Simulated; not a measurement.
# Calculated records

Some values are withheld and marked by numbers in brackets.

```xyz
8
Lattice="3.167 0.000 0.000 -1.584 2.743 0.000 0.000 0.000 51.720" Properties=species:S:1:pos:R:3 subject="The stack of Zr2NF2 MXene under 2H-WS2, upper layer turned by 180° under a gate" method="plane-wave DFT, PBEsol-D3(BJ), built-in PAW (and 1 further level or step)" program="unnamed code" settings_of_one_run="cutoff 420 eV, 42×42×1 k-mesh, Fermi-Dirac occupations, smearing width 0.05 eV, 2 layers, stack of Zr2NF2 MXene under 2H-WS2, upper layer turned by 180°, gates one, above, added electrons 0, PAW set soft 2, distance from the layer to a gate 4.5 Å" cost="10 runs, 24 min in all on 4 threads of Intel Xeon 6975P-C (Granite Rapids), shared host (the runs of this entry)" notes="The program’s warnings: xc potential rough in thin density. The first relaxation ran with spin and lost its moment, and the later runs have none; other magnetic states were not tried. Spin-orbit coupling is left out, which matters for the bands of elements this heavy. The MXene’s terminations sit over the metal atoms of its far layer; the site over carbon or nitrogen, which some compounds prefer, was not run." gap_with_uncharged_gates="none" gate_voltage_at_6x1e13_holes_per_cm2="[1]" gate_voltage_at_6x1e13_electrons_per_cm2="+3.96 V" total_capacitance_near_4x1e13_holes_per_cm2="1.77 µF/cm²"
F     0.000    1.829   20.500
Zr    1.584    0.914   21.853
N     0.000    0.000   23.064
Zr    0.000    1.829   24.274
F     1.584    0.914   25.603
S     0.000    0.000   28.116
W     0.000    1.829   29.665
S     0.000    0.000   31.220
```

Fill in the bracketed values.

[1] gate voltage at 6×10¹³ holes per cm² (Zr2NF2 MXene under 2H-WS2, AA'): -5.17 V. Putting 6×10¹³ holes per cm² on the layer takes -5.17 V on the gate; how far the Fermi level moves against the bands is taken for single layers without spin and with an even electron count alone.

[Logs are printed without paths, hosts, clocks, repeated set-up lines and the standing remarks that a program may print on its own settings, such as how far it seeks lower states.]

[Hosts, paths, dates, database ids (printed as entryN), source tags and the programs' standing remarks are cut or masked in the printed files.]

[Maps of the electrostatic potential energy from the program leave out the sawtooth potential of an applied field or a dipole correction, so their vacuum need not be flat; planar profiles and work functions include it.]
